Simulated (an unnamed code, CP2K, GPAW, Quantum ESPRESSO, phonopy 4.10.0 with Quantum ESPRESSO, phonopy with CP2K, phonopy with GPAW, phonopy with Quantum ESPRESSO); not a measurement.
# TlH3Pb (Pm-3m): modes at Γ in several programs

Aim: the zone-centre modes of TlH3Pb (Pm-3m) from the forces on displaced atoms, in more than one program.

Calculated with Quantum ESPRESSO 7.5; DFT LDA, plane waves, GBRV ultrasoft pseudopotentials (first level).

The structure was built from a prototype and need not be the compound's stable phase.

## 1. The starting structure

It takes space group Pm-3m (No. 221, cubic). Conventional cell: a = 4.978 Å, b = 4.978 Å, c = 4.978 Å, α = 90.00°, β = 90.00°, γ = 90.00°. Tl has 12 H at 3.52 Å nearest. Nearest to Pb lie 6 H at 2.49 Å. H has 2 Pb at 2.49 Å nearest. Farther neighbours are not listed.

## 2. A first look

A cheap run with smearing and empty bands tells whether the crystal has a gap, which sets the smearing width and the k meshes later on.

This step: DFT LDA, scalar-relativistic, plane waves, PAW; PAW set soft_1 (unnamed code).

Input file input.yaml:

```yaml
crystal:
  lattice:
    - [4.9784, 0.0, 0.0]
    - [0.0, 4.9784, 0.0]
    - [0.0, 0.0, 4.9784]
  atoms:
    - { symbol: Tl, position: [0.0, 0.0, 0.0] }
    - { symbol: Pb, position: [0.5, 0.5, 0.5] }
    - { symbol: H, position: [0.5, 0.5, 0.0] }
    - { symbol: H, position: [0.5, 0.0, 0.5] }
    - { symbol: H, position: [0.0, 0.5, 0.5] }
kpoints:
  mp_grid: { grid: [4, 4, 4] }
hamiltonian:
  xc: lda
  pseudopotentials: { kind: paw, paw: { folder: soft_1 }, xc_functional: pbe }
scf:
  occupations: { method: gaussian, width: 0.1 }
output:
  forces: true
  stress: true
  eigenvalues: true
```

The run is started by

```console
$ dft run input.yaml --threads 4 --pin off --max-ram 9216MiB --backend cpu --events-out ev --progress --plain --runs-dir out
```

Numbers of over 12 decimals in the logs are rounded to 6 here.

The log of the run:

```text
Engine: dft, x86_64-unknown-linux-gnu
Pseudopotentials: kind: paw
Pseudopotential: Tl, paw, valence charge 13, recommended cutoff 420 eV (normal), soft_1/Tl.paw
Pseudopotential: Pb, paw, valence charge 14, recommended cutoff 420 eV (normal), soft_1/Pb.paw
Pseudopotential: H, paw, valence charge 1, recommended cutoff 420 eV (normal), soft_1/H.paw
Functional definition: SPW92
  exchange = slater_x
  correlation = pw_c
Crystal: 5 atoms, lattice volume = 123.387 Å³
Basis set: ecut = 420 eV, 2469 PW (Γ)
Bands: 20, of which v1, the nominal top of the filled ones, is band 15 counted from 1 (14 counted from 0)
Symmetry: 48 space group operations
Space group: Pm-3m (ITA 221), of the structure as read, at distance tolerance 5.0e-5 Å
k-points: 10 of 64
Non-local potential: Tl, projectors of the file, l = 0: 2, l = 1: 2, l = 2: 2, l = 3: 1
Non-local potential: Pb, projectors of the file, l = 0: 2, l = 1: 2, l = 2: 2, l = 3: 1
[...]
--- Forces (eV/Å), atoms counted from 1 ---
  atom   1  Tl     0.00000000    -0.00000000    -0.00000000
  atom   2  Pb     0.00000000     0.00000000    -0.00000000
  atom   3  H      0.00000000     0.00000000    -0.00000000
  atom   4  H      0.00000000     0.00000000     0.00000000
  atom   5  H      0.00000000     0.00000000     0.00000000
  max |Σ_I F_I| component: 6.36e-29 eV/Å
--- Stress (GPa, compression-positive) ---
       -5.894255       0.000000       0.000000
        0.000000      -5.894255      -0.000000
        0.000000       0.000000      -5.894255
  P = ⅓ Tr σ = -5.8943 GPa (-58.943 kbar)
--- Band table (eV; the first three rows and the last of 10) ---
  k-point 0: bands = [... 11 lower, -2.4625, 2.2352, 2.2352, 3.5164, 3.5164, 3.5164, 4.3687, 7.1105, ... 1 higher]
  k-point 1: bands = [... 11 lower, -2.6740, 1.0488, 2.2814, 3.3238, 3.8505, 3.8505, 5.4793, 6.4864, ... 1 higher]
  k-point 2: bands = [... 11 lower, -3.0234, 0.6919, 2.3298, 2.5254, 4.4361, 4.4361, 5.6118, 5.6118, ... 1 higher]
  k-point 9: bands = [... 11 lower, -2.3612, 0.2137, 0.2137, 0.2137, 3.7863, 3.7863, 3.7863, 9.4055, ... 1 higher]
[key lines of the parts left out:]
SCF converged after 7 iterations
Free energy (F): -22795.617209 eV
Fermi energy:    3.489620 eV
```

It took 0.89 s on 4 threads of Intel Xeon at 2.70GHz, shared host; peak memory 0.38 GiB; 2.3 s of CPU time.

Numbers from this step:

* pressure: -5.894 GPa
* volume per atom: 24.68 Å³
* gap on the k-mesh: 0 eV

No gap opens on this mesh, so smearing is kept; the start stands at -5.9 GPa.

## 3. The level's own cell, Quantum ESPRESSO LDA

A level has its own equilibrium cell, which is sought here; levels that aren't relaxed below take the first one's cell. Plane waves with GBRV ultrasoft potentials: the basis doesn't move with the atoms and converges with the cutoff.

This step: DFT LDA, plane waves, GBRV ultrasoft pseudopotentials (Quantum ESPRESSO 7.5).

Input file relax.py:

```python
import os
import numpy as np
from ase.io import read, write
from ase.calculators.espresso import Espresso, EspressoProfile
from ase.constraints import FixSymmetry
from ase.optimize import BFGS
from ase.filters import FrechetCellFilter

def calculator(label):
    return Espresso(profile=EspressoProfile(command='mpirun -n 4 pw.x -nk 4', pseudo_dir=os.path.abspath('pseudo')), directory=label,
                    pseudopotentials={'Tl': 'Tl.upf', 'Pb': 'Pb.upf', 'H': 'H.upf'}, kpts=(8, 8, 8),
                    input_data=dict(ecutwfc=54.0, ecutrho=324.0, occupations='smearing', smearing='fd', degauss=0.00735, conv_thr=1e-10,
                                    mixing_beta=0.7, electron_maxstep=200, tprnfor=True, tstress=True, disk_io='none'))

atoms = read('POSCAR')
atoms.set_constraint(FixSymmetry(atoms, symprec=1e-3))
atoms.calc = calculator('relax')
opt = BFGS(FrechetCellFilter(atoms), trajectory='relax.traj')
if not opt.run(fmax=0.002, steps=80):
    raise RuntimeError('relaxation not converged')
print('cell', atoms.cell.cellpar().round(4), 'volume per atom', round(atoms.get_volume() / len(atoms), 4))
```

Input file POSCAR:

```
Tl Pb H 
 1.0000000000000000
     4.9783999999999997    0.0000000000000000    0.0000000000000000
     0.0000000000000000    4.9783999999999997    0.0000000000000000
     0.0000000000000000    0.0000000000000000    4.9783999999999997
 Tl  Pb  H  
   1   1   3
Direct
  0.0000000000000000  0.0000000000000000  0.0000000000000000
  0.5000000000000000  0.5000000000000000  0.5000000000000000
  0.5000000000000000  0.5000000000000000  0.0000000000000000
  0.5000000000000000  0.0000000000000000  0.5000000000000000
  0.0000000000000000  0.5000000000000000  0.5000000000000000
```

The run is started by

```console
$ python relax.py
```

The log of the run:

```text
[clock times left out]
Step          Energy          fmax
BFGS:    0    -4246.196415        1.001631
BFGS:    1    -4246.238493        0.991091
BFGS:    2    -4246.774623        0.816558
BFGS:    3    -4247.189078        0.586654
BFGS:    4    -4247.449939        0.293940
BFGS:    5    -4247.501498        0.108381
BFGS:    6    -4247.511668        0.008600
BFGS:    7    -4247.511541        0.000201
cell [ 4.2726  4.2726  4.2726 90.     90.     90.    ] volume per atom 15.5997
```

The steps of the relaxation:

| step | energy less that of the first step (eV) | volume (Å³) |
| --- | --- | --- |
| 1 | 0.0000 | 123.39 |
| 2 | -0.0421 | 122.33 |
| 3 | -0.5782 | 108.50 |
| 4 | -0.9927 | 96.23 |
| 5 | -1.2535 | 85.35 |
| 6 | -1.3051 | 75.70 |
| 7 | -1.3153 | 78.18 |
| 8 | -1.3151 | 78.00 |

| cell as run | before | after | change |
| --- | --- | --- | --- |
| a (Å) | 4.978 | 4.273 | -14.2 % |
| b (Å) | 4.978 | 4.273 | -14.2 % |
| c (Å) | 4.978 | 4.273 | -14.2 % |
| volume (Å³/atom) | 24.68 | 15.60 | -36.8 % |

The relaxed structure:

```
Tl Pb H
1.0
     4.27263    0.00000    0.00000
     0.00000    4.27263    0.00000
     0.00000    0.00000    4.27263
Tl Pb H
1 1 3
Direct
  0.00000 0.00000 0.00000
  0.50000 0.50000 0.50000
  0.50000 0.50000 0.00000
  0.50000 0.00000 0.50000
  0.00000 0.50000 0.50000
```

Numbers from this step:

| Property | Result |
| --- | --- |
| volume per atom | 15.60 Å³ |

The cutoff is raised for this step, since the stress converges more slowly than the forces and a low one would shrink the cell.

## 4. Displaced cells, Quantum ESPRESSO LDA (own cell)

At the zone centre all cells move alike, so single atoms of the unit cell are moved, by 0.01 Å along the few directions that symmetry leaves unlike.

Input file forces.py:

```python
import os
import numpy as np
from ase.io import read, write
from ase.calculators.espresso import Espresso, EspressoProfile
from glob import glob

def calculator(label):
    return Espresso(profile=EspressoProfile(command='mpirun -n 4 pw.x -nk 4', pseudo_dir=os.path.abspath('pseudo')), directory=label,
                    pseudopotentials={'Tl': 'Tl.upf', 'Pb': 'Pb.upf', 'H': 'H.upf'}, kpts=(8, 8, 8),
                    input_data=dict(ecutwfc=40.0, ecutrho=240.0, occupations='smearing', smearing='fd', degauss=0.00735, conv_thr=1e-10,
                                    mixing_beta=0.7, electron_maxstep=200, tprnfor=True, tstress=False, disk_io='none'))

forces = []
for name in sorted(glob('POSCAR-*')):
    atoms = read(name, format='vasp')
    atoms.calc = calculator(name.replace('POSCAR', 'disp'))
    forces.append(atoms.get_forces())
    print(name, 'energy', round(atoms.get_potential_energy(), 6), 'eV  largest force', round(float(abs(forces[-1]).max()), 5), 'eV/A', flush=True)
np.save('forces.npy', np.array(forces))
```

Input file POSCAR:

```
Tl Pb H 
 1.0000000000000000
     4.2726326000000014    0.0000000000000000    0.0000000000000000
     0.0000000000000000    4.2726326000000014    0.0000000000000000
     0.0000000000000000    0.0000000000000000    4.2726326000000014
 Tl  Pb  H  
   1   1   3
Direct
  0.0000000000000000  0.0000000000000000  0.0000000000000000
  0.5000000000000000  0.5000000000000000  0.5000000000000000
  0.5000000000000000  0.5000000000000000  0.0000000000000000
  0.5000000000000000  0.0000000000000000  0.5000000000000000
  0.0000000000000000  0.5000000000000000  0.5000000000000000
```

Input file displace.py:

```python
import phonopy
from phonopy.interface.calculator import read_crystal_structure, write_supercells_with_displacements

cell, info = read_crystal_structure('POSCAR', interface_mode='vasp')
ph = phonopy.Phonopy(cell, supercell_matrix=[1, 1, 1], primitive_matrix='P')
ph.generate_displacements(distance=0.01)
write_supercells_with_displacements('vasp', ph.supercell, ph.supercells_with_displacements)
ph.save('phonopy_disp.yaml')
print(len(ph.supercells_with_displacements), 'displaced supercells of', len(ph.supercell), 'atoms')
```

The run is started by

```console
$ python displace.py
$ python forces.py
```

The log of the run:

```text
POSCAR-001 energy -4247.471538 eV  largest force 0.0112 eV/A
POSCAR-002 energy -4247.471511 eV  largest force 0.02241 eV/A
POSCAR-003 energy -4247.471578 eV  largest force 0.00317 eV/A
```

The largest force components lie between 0.0032 and 0.022 eV/Å; forces this small want a tight SCF. The forces are taken at 40 Ry, well under the cutoff of the relaxation, so they carry a larger basis error.

## 5. Force constants by phonopy, Quantum ESPRESSO LDA (own cell)

Forces over shifts give the constants, symmetry fills in the rest, and the drift of the forces is removed so that the acoustic modes vanish at Γ.

Input file phonons.py:

```python
import numpy as np
import phonopy

ph = phonopy.load('phonopy_disp.yaml', produce_fc=False, is_nac=False)
f = np.load('forces.npy')
ph.forces = f - f.mean(axis=1, keepdims=True)
ph.produce_force_constants()
ph.symmetrize_force_constants()
ph.run_qpoints([[0, 0, 0]])
print('THz', np.round(ph.qpoints.frequencies[0], 3))
ph.set_irreps([0, 0, 0], degeneracy_tolerance=0.05)
ph.show_irreps()
```

The run is started by

```console
$ python phonons.py
```

The log of the run:

```text
THz [-4.699 -4.699 -4.699 -0.     0.     0.     1.931  1.931  1.931  7.245
  7.245  7.245  7.628  7.628  7.628]

-------------------------------
  Irreducible representations
-------------------------------
q-point: [0. 0. 0.]
Point group: m-3m
Point group at q-point: m-3m

Original rotation matrices:

     1         2         3         4         5         6
 --------  --------  --------  --------  --------  --------
  1  0  0  -1  0  0   0 -1  0   0  1  0  -1  0  0   1  0  0
  0  1  0   0 -1  0   1  0  0  -1  0  0   0 -1  0   0  1  0
  0  0  1   0  0 -1   0  0  1   0  0 -1   0  0  1   0  0 -1

     7         8         9        10        11        12
 --------  --------  --------  --------  --------  --------
  0  1  0   0 -1  0   1  0  0  -1  0  0   0 -1  0   0  1  0
 -1  0  0   1  0  0   0 -1  0   0  1  0  -1  0  0   1  0  0
  0  0  1   0  0 -1   0  0 -1   0  0  1   0  0 -1   0  0  1

    13        14        15        16        17        18
 --------  --------  --------  --------  --------  --------
 -1  0  0   1  0  0   0  1  0   0 -1  0   0  0  1   0  0 -1
  0  1  0   0 -1  0   1  0  0  -1  0  0   1  0  0  -1  0  0
  0  0 -1   0  0  1   0  0 -1   0  0  1   0  1  0   0 -1  0

    19        20        21        22        23        24
 --------  --------  --------  --------  --------  --------
  0  0  1   0  0 -1   0  0  1   0  0 -1   0  0  1   0  0 -1
  0 -1  0   0  1  0  -1  0  0   1  0  0   0  1  0   0 -1  0
  1  0  0  -1  0  0   0 -1  0   0  1  0  -1  0  0   1  0  0

    25        26        27        28        29        30
 --------  --------  --------  --------  --------  --------
  0  0 -1   0  0  1   0  0 -1   0  0  1   0  0 -1   0  0  1
  1  0  0  -1  0  0   0 -1  0   0  1  0  -1  0  0   1  0  0
  0 -1  0   0  1  0  -1  0  0   1  0  0   0  1  0   0 -1  0

    31        32        33        34        35        36
 --------  --------  --------  --------  --------  --------
  0  0 -1   0  0  1   0  1  0   0 -1  0   1  0  0  -1  0  0
[...]
37        38        39        40        41        42
 --------  --------  --------  --------  --------  --------
[...]
43        44        45        46        47        48
 --------  --------  --------  --------  --------  --------
[...]
Transformation matrix:

 1.000  0.000  0.000
 0.000  1.000  0.000
 0.000  0.000  1.000

Rotation matrices after transformation matrix:

     E         i        C4        S4       C4^2       sgh
 --------  --------  --------  --------  --------  --------
[...]
C4        S4       C4^2       sgh       C2        sgd
 --------  --------  --------  --------  --------  --------
[...]
C4^2       sgh       C2        sgd       C3        S6
 --------  --------  --------  --------  --------  --------
[...]
C2        sgd       C3        S6        C4        S4
 --------  --------  --------  --------  --------  --------
[...]
C3        S6        C2        sgd       C3        S6
 --------  --------  --------  --------  --------  --------
[...]
C4        S4        C3        S6        C4        S4
 --------  --------  --------  --------  --------  --------
[...]
0  1  0   0 -1  0   0  0  1   0  0 -1   0  0  1   0  0 -1
  1  0  0  -1  0  0   1  0  0  -1  0  0   0 -1  0   0  1  0

    C3        S6        C2        sgd       C3        S6
 --------  --------  --------  --------  --------  --------
  0 -1  0   0  1  0  -1  0  0   1  0  0   0 -1  0   0  1  0
  0  0  1   0  0 -1   0  0  1   0  0 -1   0  0 -1   0  0  1
 -1  0  0   1  0  0   0  1  0   0 -1  0   1  0  0  -1  0  0

    C2        sgd       C3        S6        C4        S4
 --------  --------  --------  --------  --------  --------
 -1  0  0   1  0  0   0  1  0   0 -1  0   1  0  0  -1  0  0
  0  0 -1   0  0  1   0  0 -1   0  0  1   0  0 -1   0  0  1
  0 -1  0   0  1  0  -1  0  0   1  0  0   0  1  0   0 -1  0

Character table:

  1 (  -4.699): T1u
    ( 3,   0.0) ( 3, 180.0) ( 1,   0.0) ( 1, 180.0) ( 1, 180.0) ( 1,   0.0)
    ( 1,   0.0) ( 1, 180.0) ( 1, 180.0) ( 1,   0.0) ( 1, 180.0) ( 1,   0.0)
    ( 1, 180.0) ( 1,   0.0) ( 1, 180.0) ( 1,   0.0) ( 0,   0.0) ( 0,   0.0)
    ( 1, 180.0) ( 1,   0.0) ( 0,   0.0) ( 0,   0.0) ( 1,   0.0) ( 1, 180.0)
    ( 0,   0.0) ( 0,   0.0) ( 1, 180.0) ( 1,   0.0) ( 0,   0.0) ( 0,   0.0)
    ( 1,   0.0) ( 1, 180.0) ( 0,   0.0) ( 0,   0.0) ( 1,   0.0) ( 1, 180.0)
    ( 0,   0.0) ( 0,   0.0) ( 1, 180.0) ( 1,   0.0) ( 0,   0.0) ( 0,   0.0)
    ( 1, 180.0) ( 1,   0.0) ( 0,   0.0) ( 0,   0.0) ( 1,   0.0) ( 1, 180.0)

  4 (  -0.000): T1u
    ( 3,   0.0) ( 3, 180.0) ( 1,   0.0) ( 1, 180.0) ( 1, 180.0) ( 1,   0.0)
    ( 1,   0.0) ( 1, 180.0) ( 1, 180.0) ( 1,   0.0) ( 1, 180.0) ( 1,   0.0)
    ( 1, 180.0) ( 1,   0.0) ( 1, 180.0) ( 1,   0.0) ( 0,   0.0) ( 0,   0.0)
    ( 1, 180.0) ( 1,   0.0) ( 0,   0.0) ( 0,   0.0) ( 1,   0.0) ( 1, 180.0)
    ( 0,   0.0) ( 0,   0.0) ( 1, 180.0) ( 1,   0.0) ( 0,   0.0) ( 0,   0.0)
    ( 1,   0.0) ( 1, 180.0) ( 0,   0.0) ( 0,   0.0) ( 1,   0.0) ( 1, 180.0)
    ( 0,   0.0) ( 0,   0.0) ( 1, 180.0) ( 1,   0.0) ( 0,   0.0) ( 0,   0.0)
    ( 1, 180.0) ( 1,   0.0) ( 0,   0.0) ( 0,   0.0) ( 1,   0.0) ( 1, 180.0)

  7 (   1.931): T1u
[...]
10 (   7.245): T2u
[...]
13 (   7.628): T1u
    ( 3,   0.0) ( 3, 180.0) ( 1,   0.0) ( 1, 180.0) ( 1, 180.0) ( 1,   0.0)
    ( 1,   0.0) ( 1, 180.0) ( 1, 180.0) ( 1,   0.0) ( 1, 180.0) ( 1,   0.0)
    ( 1, 180.0) ( 1,   0.0) ( 1, 180.0) ( 1,   0.0) ( 0,   0.0) ( 0,   0.0)
    ( 1, 180.0) ( 1,   0.0) ( 0,   0.0) ( 0,   0.0) ( 1,   0.0) ( 1, 180.0)
    ( 0,   0.0) ( 0,   0.0) ( 1, 180.0) ( 1,   0.0) ( 0,   0.0) ( 0,   0.0)
    ( 1,   0.0) ( 1, 180.0) ( 0,   0.0) ( 0,   0.0) ( 1,   0.0) ( 1, 180.0)
    ( 0,   0.0) ( 0,   0.0) ( 1, 180.0) ( 1,   0.0) ( 0,   0.0) ( 0,   0.0)
    ( 1, 180.0) ( 1,   0.0) ( 0,   0.0) ( 0,   0.0) ( 1,   0.0) ( 1, 180.0)
```

Numbers from this step:

* highest optical zone-centre mode (no LO-TO term): 254.4 cm⁻¹
* lowest optical zone-centre mode: -156.8 cm⁻¹

No LO-TO term; unit eigenvectors of the mass-weighted matrix. Modes at Γ, with each element's share of the kinetic energy (negative means imaginary):

| mode | frequency (cm⁻¹) | symmetry | Tl % | Pb % | H % |
| --- | --- | --- | --- | --- | --- |
| 1 | -156.8 | T1u | 5 | 4 | 91 |
| 2 | -156.8 | T1u | 5 | 4 | 91 |
| 3 | -156.8 | T1u | 5 | 4 | 91 |
| 4 | 0.0 | T1u | 49 | 50 | 1 |
| 5 | 0.0 | T1u | 49 | 50 | 1 |
| 6 | 0.0 | T1u | 49 | 50 | 1 |
| 7 | 64.4 | T1u | 45 | 43 | 12 |
| 8 | 64.4 | T1u | 45 | 43 | 12 |
| 9 | 64.4 | T1u | 45 | 43 | 12 |
| 10 | 241.7 | T2u | 0 | 0 | 100 |
| 11 | 241.7 | T2u | 0 | 0 | 100 |
| 12 | 241.7 | T2u | 0 | 0 | 100 |
| 13 | 254.4 | T1u | 0 | 3 | 96 |
| 14 | 254.4 | T1u | 0 | 3 | 96 |
| 15 | 254.4 | T1u | 0 | 3 | 96 |

Displacements in mode 3 (-156.8 cm⁻¹), the largest set to 1:
```
Tl1  0.00  0.00  0.03
Pb2  0.00  0.00 -0.02
H3   0.00  0.05  1.00
H4   0.00 -0.05 -0.89
H5   0.00  0.05 -0.89
```

Displacements in mode 14 (254.4 cm⁻¹), the largest set to 1:
```
Tl1  0.00  0.00  0.01
Pb2  0.00  0.00 -0.02
H3   0.00 -0.08  1.00
H4   0.00 -0.13  0.63
H5   0.00 -0.08  0.63
```

The lowest optical mode at Γ is imaginary, 157i cm⁻¹.

## 6. The level's own cell, GPAW LDA

A level has its own equilibrium cell, which is sought here; levels that aren't relaxed below take the first one's cell. Plane waves don't move with the atoms and converge with the cutoff; the PAW setups add fixed atomic parts.

This step: DFT LDA, scalar-relativistic, plane waves, GPAW PAW setups (GPAW 26.7.0).

Input file relax.py:

```python
import os
import numpy as np
from ase.io import read, write
from gpaw import GPAW, PW, FermiDirac
from ase.constraints import FixSymmetry
from ase.optimize import BFGS
from ase.filters import FrechetCellFilter

def calculator(label):
    return GPAW(mode=PW(850), xc='LDA', kpts={'size': (8, 8, 8), 'gamma': True}, occupations=FermiDirac(0.1),
                convergence={'forces': 1e-4, 'density': 1e-7}, maxiter=200, txt=label + '.txt')

atoms = read('POSCAR')
atoms.set_constraint(FixSymmetry(atoms, symprec=1e-3))
atoms.calc = calculator('relax')
opt = BFGS(FrechetCellFilter(atoms), trajectory='relax.traj')
if not opt.run(fmax=0.002, steps=80):
    raise RuntimeError('relaxation not converged')
print('cell', atoms.cell.cellpar().round(4), 'volume per atom', round(atoms.get_volume() / len(atoms), 4))
```

POSCAR is that of step 4.

The run is started by

```console
$ mpirun -n 4 gpaw python relax.py
```

The log of the run:

```text
[clock times left out]
Step          Energy          fmax
BFGS:    0      -16.103468        0.008859
BFGS:    1      -16.103471        0.008592
BFGS:    2      -16.103511        0.000062
cell [ 4.269  4.269  4.269 90.    90.    90.   ] volume per atom 15.5604
cell [ 4.269  4.269  4.269 90.    90.    90.   ] volume per atom 15.5604
cell [ 4.269  4.269  4.269 90.    90.    90.   ] volume per atom 15.5604
cell [ 4.269  4.269  4.269 90.    90.    90.   ] volume per atom 15.5604
```

Little changed from the start: no atom moved by 0.005 Å and no cell edge by 0.1 %.

Worked out from the results:

```
volume per atom : 15.56 Å³
```

Its volume is 0.3 % below that of the first level. The cutoff is raised for this step, since the stress converges more slowly than the forces and a low one would shrink the cell.

(Part 1 of 3 ends here.)

[Host names and launcher messages were left out of these logs when they were recorded.]

[Logs are printed without paths, hosts, clocks, repeated set-up lines and the standing remarks that a program may print on its own settings, such as how far it seeks lower states.]

[Hosts, paths, dates, database ids (printed as entryN), source tags and the programs' standing remarks are cut or masked in the printed files.]
